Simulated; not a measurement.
# A low-energy model for SrCrO3 (Pm-3m): bands, U and J, part 2 of 2

Aim: U, U′ and J for the Cr d shell of SrCrO3 (Pm-3m).

Non-magnetic LDA, then constrained RPA, plane waves, PAW.

So far. Step 3 (Constrained RPA: Cr d, bands v1 to c4, 4×4×4 mesh …): On the Cr d shell, screening brings the on-site interaction from 16.8 eV down to U = 2.99 eV.

### Step 4. Constrained RPA: Cr d + anion p, bands v10 to c4, 4×4×4 mesh, medium accuracy

Level of this step: constrained RPA on LDA, plane waves, PAW.

input.yaml reads:

```yaml
crystal:
  lattice:
    - [0.0, -3.82, 0.0]
    - [0.0, 0.0, 3.82]
    - [-3.82, 0.0, 0.0]
  atoms:
    - { symbol: Sr, position: [0.0, 0.0, 0.0] }
    - { symbol: Cr, position: [0.5, 0.5, 0.5] }
    - { symbol: O, position: [0.5, 0.5, 0.0] }
    - { symbol: O, position: [0.5, 0.0, 0.5] }
    - { symbol: O, position: [0.0, 0.5, 0.5] }
kpoints:
  mp_grid: { grid: [8, 8, 8] }
hamiltonian:
  xc: lda
scf:
  occupations: { method: gaussian, width: 0.08 }
  n_extra_bands: 19
  max_iter: 150
  lower_state_search: "off"
output:
  crpa:
    kmesh: [4, 4, 4]
    target_bands: [v10, c4]
    projections: [{ species: Cr, l: d, shell: 3 }, { species: O, l: p, shell: 2 }]
  local_orbitals:
    kmesh: [8, 8, 8]
    orbitals: [{ species: Cr, l: d, shell: 3 }, { species: O, l: p, shell: 2 }]
    window: { bands: [v10, c4] }
    seedname: lo
```

Run with:

```console
dft run input.yaml --threads 16 --pin off --max-ram 36864MiB --backend cpu --events-out ev --progress --plain --runs-dir out
```

Numbers of over 12 decimals in the logs are rounded to 6 here.

The log of the run:

```text
[...]
Crystal: 5 atoms, lattice volume = 55.743 Å³
Basis set: ecut = 420 eV, 1045 PW (Γ)
Bands: 40, of which v1, the nominal top of the filled ones, is band 21 counted from 1 (20 counted from 0)
Symmetry: 48 space group operations
[...]
k-points: 35 of 512
[...]
SCF iter   1: F=—  HF=-8438.134961 eV  |F-HF|=—  |Δ(HF+E_count)|=         —  Δρ=1.88e-2  dr2=1.71e-1  ethr=1.77e-3  ⟨swp⟩=7.5  Hψ=6905  notcnv=0  defer=246
[...]
SCF iter   6: F=-8438.091227 eV  HF=-8438.091227 eV  |F-HF|=2.67e-8  |Δ(HF+E_count)|=   1.57e-8  Δρ=1.08e-5  dr2=6.80e-8  ethr=2.38e-10  ⟨swp⟩=11.7  Hψ=7517  notcnv=0
SCF 1 converged in 6 iterations: F = -8438.091227 eV  dr2 = 6.80e-8
[...]
cRPA screening: q 1/64
cRPA screening: q 2/64
cRPA screening: q 8/64 (q-point 3)
cRPA screening: q 11/64 (q-point 6)
cRPA screening: q 17/64 (q-point 7)
cRPA screening: q 29/64 (q-point 8)
cRPA screening: q 35/64 (q-point 11)
cRPA screening: q 38/64 (q-point 22)
cRPA screening: q 40/64 (q-point 23)
cRPA screening: q 46/64 (q-point 24)
cRPA screening: q 52/64 (q-point 27)
cRPA screening: q 58/64 (q-point 28)
cRPA screening: q 64/64 (q-point 43)
SCF converged after 6 iterations
Free energy (F): -8438.091227 eV
[...]
Internal energy: -8438.086788 eV  (E = F + TS)
E sigma→0 (E₀):  -8438.089008 eV
Entropy (-TS):   -0.004439 eV (-0.888 meV/atom)
Fermi energy:    11.838399 eV
[...]
--- Band table (eV; the first three rows and the last of 35) ---
  k-point 0: bands = [... 17 lower, 9.7761, 9.7761, 9.7761, 10.4584, 10.4584, 10.4584, 12.3689, 12.3689, ... 15 higher]
  k-point 1: bands = [... 17 lower, 9.2521, 9.6050, 9.6050, 10.4711, 10.9356, 10.9356, 12.3722, 12.9151, ... 15 higher]
  k-point 2: bands = [... 17 lower, 8.4611, 9.4376, 9.4376, 10.5023, 11.6490, 11.6490, 12.3785, 13.8042, ... 15 higher]
  k-point 34: bands = [... 17 lower, 10.1997, 10.1997, 10.1997, 12.8332, 12.8332, 12.8332, 16.5903, 16.5903, ... 15 higher]
[...]
χ-basis size per q: N_G = 192..211
[...]
Each shell's averages of U are screened by what lies outside the whole window alone: parameters of one model of all the shells.
[...]
screened: U = 10.8789 eV, U' = 9.5699 eV, J = 0.6491 eV
      screened, to within: U = 2.1e-2 eV, U' = 2.1e-2 eV, J = 9.2e-4 eV
      bare: V = 22.0034 eV, V' = 20.4074 eV, J = 0.7787 eV
    Site 2, 2P, 3 of 3 p orbitals (Wannier functions 6, 7, 8; wannier90's mr 1, 2, 3):
      screened: U = 7.8161 eV, U' = 6.3775 eV, J = 0.7188 eV
      screened, to within: U = 1.2e-2 eV, U' = 1.2e-2 eV, J = 1.2e-3 eV
      bare: V = 19.0746 eV, V' = 17.2419 eV, J = 0.9125 eV
    Site 3, 2P, 3 of 3 p orbitals (Wannier functions 9, 10, 11; wannier90's mr 1, 2, 3):
      screened: U = 7.8161 eV, U' = 6.3775 eV, J = 0.7188 eV
      screened, to within: U = 1.2e-2 eV, U' = 1.2e-2 eV, J = 1.2e-3 eV
      bare: V = 19.0746 eV, V' = 17.2419 eV, J = 0.9125 eV
    Site 4, 2P, 3 of 3 p orbitals (Wannier functions 12, 13, 14; wannier90's mr 1, 2, 3):
      screened: U = 7.8161 eV, U' = 6.3775 eV, J = 0.7188 eV
      screened, to within: U = 1.2e-2 eV, U' = 1.2e-2 eV, J = 1.2e-3 eV
      bare: V = 19.0746 eV, V' = 17.2419 eV, J = 0.9125 eV
[...]
```

Wall time 46 s (16 threads of Intel Xeon 6975P-C (Granite Rapids), shared host); peak memory 0.95 GiB; 8.8 min of CPU time.

Numbers from this step:

```
U                                                 : 10.88 eV
U prime (inter-orbital)                           : 9.570 eV
J                                                 : 0.6491 eV
bare V                                            : 22.00 eV
bare J                                            : 0.7787 eV
stated bound on U                                 : 0.02057 eV
U over bare V                                     : 0.4944
electrons in the window                           : 20.00
head of the constrained inverse dielectric matrix : 0.3624
least eigenvalue of the projection's overlap      : 0.7986
target functions                                  : 14
bands in the sums                                 : 50
r.m.s. miss of the model bands                    : 2.79e-4 eV
width of the target bands                         : 12.07 eV
weight of the projected orbitals in the window    : 0.9457
```

On the Cr d shell, screening brings the on-site interaction from 22.0 eV down to U = 10.88 eV.

Kanamori averages over each shell's functions. Crpa shells, by row:

```csv
site,element,shell,orbitals,U (eV),U' (eV),J (eV),bare V (eV),bare V' (eV),bare J (eV),bound on U (eV)
2,Cr,3D,5,10.88,9.57,0.6491,22,20.41,0.7787,0.02057
3,O,2P,3,7.816,6.378,0.7188,19.07,17.24,0.9125,0.01152
4,O,2P,3,7.816,6.378,0.7188,19.07,17.24,0.9125,0.01152
5,O,2P,3,7.816,6.378,0.7188,19.07,17.24,0.9125,0.01152
```

Projected local orbitals of the target window. Electronic bands along the path, in eV, zero at the Fermi level; # counts the bands kept:

```csv
point,#7,#8,#9,#10,#11,#12,#13,#14
Γ,-2.06,-2.06,-2.06,-1.38,-1.38,-1.38,0.53,0.53
halfway,-3.38,-2.40,-2.40,-1.34,-0.19,-0.19,0.54,1.97
X,-3.79,-2.56,-2.56,-1.29,0.55,0.55,0.55,2.84
halfway,-3.48,-3.21,-2.36,-0.22,0.52,0.54,1.33,3.75
M,-3.25,-3.25,-1.73,0.50,0.50,0.74,1.56,4.75
halfway,-3.15,-3.07,-2.43,-0.26,-0.15,0.02,1.22,2.87
Γ,-2.06,-2.06,-2.06,-1.38,-1.38,-1.38,0.53,0.53
halfway,-2.65,-2.65,-2.30,0.04,0.15,0.15,2.85,2.85
R,-1.64,-1.64,-1.64,0.99,0.99,0.99,4.75,4.75
halfway,-2.68,-2.51,-2.23,0.20,0.60,0.65,2.81,3.97
X,-3.79,-2.56,-2.56,-1.29,0.55,0.55,0.55,2.84
jump to R,-1.64,-1.64,-1.64,0.99,0.99,0.99,4.75,4.75
halfway,-2.36,-2.36,-1.69,0.71,0.71,0.86,3.29,4.75
M,-3.25,-3.25,-1.73,0.50,0.50,0.74,1.56,4.75
```

The same for Kohn-Sham, solved directly:

```csv
point,#7,#8,#9,#10,#11,#12,#13,#14
Γ,-2.06,-2.06,-2.06,-1.38,-1.38,-1.38,0.53,0.53
X,-3.79,-2.56,-2.56,-1.29,0.55,0.55,0.55,2.84
M,-3.25,-3.25,-1.73,0.50,0.50,0.74,1.56,4.75
Γ,-2.06,-2.06,-2.06,-1.38,-1.38,-1.38,0.53,0.53
R,-1.64,-1.64,-1.64,0.99,0.99,0.99,4.75,4.75
X,-3.79,-2.56,-2.56,-1.29,0.55,0.55,0.55,2.84
R,-1.64,-1.64,-1.64,0.99,0.99,0.99,4.75,4.75
M,-3.25,-3.25,-1.73,0.50,0.50,0.74,1.56,4.75
```

Onsite levels, by row:

| orbital | level less Fermi level (eV) |
| --- | --- |
| Cr2 dz2 | 0.1142 |
| Cr2 dxz | -1.23 |
| Cr2 dyz | -1.23 |
| Cr2 dx2-y2 | 0.1142 |
| Cr2 dxy | -1.23 |
| O3 pz | -3.219 |
| O3 px | -3.751 |
| O3 py | -3.219 |
| O4 pz | -3.751 |
| O4 px | -3.219 |
| O4 py | -3.219 |
| O5 pz | -3.219 |
| O5 px | -3.219 |
| O5 py | -3.751 |

Largest distinct elements between sites. Hoppings, by row:

```csv
from,to,cell,distance (Å),t (eV)
Cr2 dz2,O4 pz,0 1 0,1.91,2.227
O5 py,Cr2 dx2-y2,-1 0 0,1.91,1.929
Cr2 dyz,O4 py,0 1 0,1.91,-1.156
O5 py,Cr2 dz2,-1 0 0,1.91,1.114
O4 pz,O3 px,0 0 1,2.701,-0.5032
O3 py,O5 py,0 0 0,2.701,0.3026
O4 px,O3 pz,0 -1 1,2.701,0.2934
O5 pz,O5 pz,1 0 0,3.82,-0.1569
Cr2 dz2,Cr2 dz2,0 1 0,3.82,0.1524
O5 py,O5 py,-1 0 0,3.82,-0.1189
Cr2 dx2-y2,Cr2 dx2-y2,0 0 -1,3.82,0.113
O5 pz,O5 pz,0 -1 1,5.402,0.0798
```

### Step 5. The windows together

Times are wall times on 16 threads of Intel Xeon 6975P-C (Granite Rapids), shared host, good to a factor of about two.

| target | bands | functions | width (eV) | bare V (eV) | U (eV) | U′ (eV) | J (eV) | U/V | time |
| --- | --- | --- | --- | --- | --- | --- | --- | --- | --- |
| Cr d | v1–c4 | 5 | 6.13 | 16.80 | 2.99 | 2.16 | 0.40 | 0.18 | 15 s |
| Cr d + anion p | v10–c4 | 14 | 12.07 | 22.00 | 10.88 | 9.57 | 0.65 | 0.49 | 46 s |

### Step 6. What came out

```yaml
cr_d: U 2.99 eV, U′ 2.16 eV, J 0.40 eV, bare V 16.8 eV
cr_d_anion_p: U 10.88 eV, U′ 9.57 eV, J 0.65 eV, bare V 22.0 eV
method: constrained RPA on non-magnetic LDA, 4×4×4 mesh, static; search for lower states off
```

**Reading.** For Cr d, screening cuts the on-site interaction from 16.80 eV to 2.99 eV (18 %), while J goes only from 0.53 eV to 0.40 eV: the monopole is screened far more than the multipoles. U − 2J differs from U′ by +0.04 eV, so the Kanamori relation holds well. U is 0.49 times the width of the target bands. With the window Cr d + anion p U becomes 10.88 eV and the bare V 22.00 eV, so U/V goes from 0.18 to 0.49. The parent state is non-magnetic and the interaction static (zero frequency); U depends on the window and the orbitals, so it belongs to this model alone. The bands cross the Fermi level under this constraint, which need not be the crystal's state: magnetic order, correlation or a lattice distortion may open a gap. A window that holds the anion p bands defines a model with explicit ligands; its U belongs to that model and is not the U of DFT+U.

[Paths, hosts, dates, memory and timing lines, banners, echoed tables and standing remarks are left out of the program output.]

[Logs are printed without paths, hosts, clocks, repeated set-up lines and the standing remarks that a program may print on its own settings, such as how far it seeks lower states.]

[Runs of the session that timed out or met a known fault of the program may be left out.]

[Hosts, paths, dates, database ids (printed as entryN), source tags and the programs' standing remarks are cut or masked in the printed files.]
